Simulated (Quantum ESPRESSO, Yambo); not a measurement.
Planning a run of Yambo 5.3.0 on WS2 (2H monolayer). The input:

```
HF_and_locXC
gw0
dyson
ppa
em1d
rim_cut
rim_w
RandQpts= 3000000
RandGvec= 100 RL
CUTGeo= "slab z"
RandGvecW= 9 RL
EXXRLvcs= 62 Ry
VXCRLvcs= 248 Ry
Chimod= "HARTREE"
% BndsRnXp
 1 | 200 |
%
NGsBlkXp= 12 Ry
% LongDrXp
 1 | 1 | 0 |
%
% GbndRnge
 1 | 200 |
%
DysSolver= "n"
ExtendOut
PPAPntXp= 27.21138 eV
% QPkrange
 12 | 12 | 12 | 15 |
 1 | 1 | 12 | 15 |
%
```

```sh
OMP_NUM_THREADS=1 mpirun -n 4 yambo -F gw3.in -J gw3 -C gw3 > gw3.log
```

The stored states that it reads are on a 9×9×1 mesh. The cell holds 3 atoms: 1 W and 2 S. Its edges and angles: a = 3.187 Å, b = 3.187 Å, c = 16.000 Å, α = 90.0°, β = 90.0°, γ = 120.0°. Vacuum lies along c.

How long will it take on 4 MPI ranks of Arm Neoverse V2, shared host, and how much memory?

It took 30 min; on shared hardware allow 15 min to 60 min. Peak host memory was 3.1 GiB.

The screening grows as filled bands × empty bands × pairs of k points, times the square of the screening basis for the matrix.

[Paths, hosts, dates, memory and timing lines, banners, echoed tables and standing remarks are left out of the program output.]

[Logs are printed without paths, hosts, clocks, repeated set-up lines and the standing remarks that a program may print on its own settings, such as how far it seeks lower states.]

[Runs of the session that timed out or met a known fault of the program may be left out.]

[Hosts, paths, dates, database ids (printed as entryN), source tags and the programs' standing remarks are cut or masked in the printed files.]

[This study's Quantum ESPRESSO runs used version 7.5.]
